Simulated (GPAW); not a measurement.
Computed results, one entry a study.

```
! title: Y2NOS MXene monolayer: simulated STM images
! method: GPAW, PAW setups; slab in vacuum (and 1 further level or step)
! program: GPAW 26.7.0
! settings of one run: mode pw, cutoff 500 eV, PBE, k mesh (9, 9), fermi-dirac smearing, smearing width 0.05 eV, nbands 160, dipole on, probe 6.8 Å, height 3.5 Å, vac 9 Å, STM (-2, -1, 1.5) V
! cost: 2 runs, 18 min in all on 1 thread of Arm Neoverse V1, shared host (the runs of this entry)
! notes: The images are of Tersoff-Hamann type: an s-wave tip, no tip-sample forces, heights closer than in a microscope. The relaxation of atoms and cell ran in a fully periodic cell without the dipole layer, so the atoms of this polar layer felt a small spurious field. The cell holds an odd number of electrons, so without spin polarisation it must come out metallic and without a moment, whatever its true state. The layer’s cell and atoms come from the relaxation; spin-orbit coupling and temperature are left out.
! work function, upper and lower face: 6.037 and 7.235 eV
! dipole along the normal: 0.0696 e Å
! corrugation at -2 V: 0.450 Å as printed, 0.38 Å or less without short-wave noise
! corrugation at -1 V: 0.536 Å as printed, 0.45 Å or less without short-wave noise
! corrugation at 1.5 V: 0.409 Å as printed, 0.064 Å or less without short-wave noise
CELL_PARAMETERS angstrom
3.49039 0.00000 0.00000
-1.74519 3.02277 0.00000
0.00000 0.00000 23.60400
ATOMIC_POSITIONS crystal
S 0.33333 0.66667 0.38129
Y 0.66667 0.33333 0.46535
N 0.00000 0.00000 0.51390
Y 0.33333 0.66667 0.58747
O 0.66667 0.33333 0.61871
```

[Logs are printed without paths, hosts, clocks, repeated set-up lines and the standing remarks that a program may print on its own settings, such as how far it seeks lower states.]

[Hosts, paths, dates, database ids (printed as entryN), source tags and the programs' standing remarks are cut or masked in the printed files.]
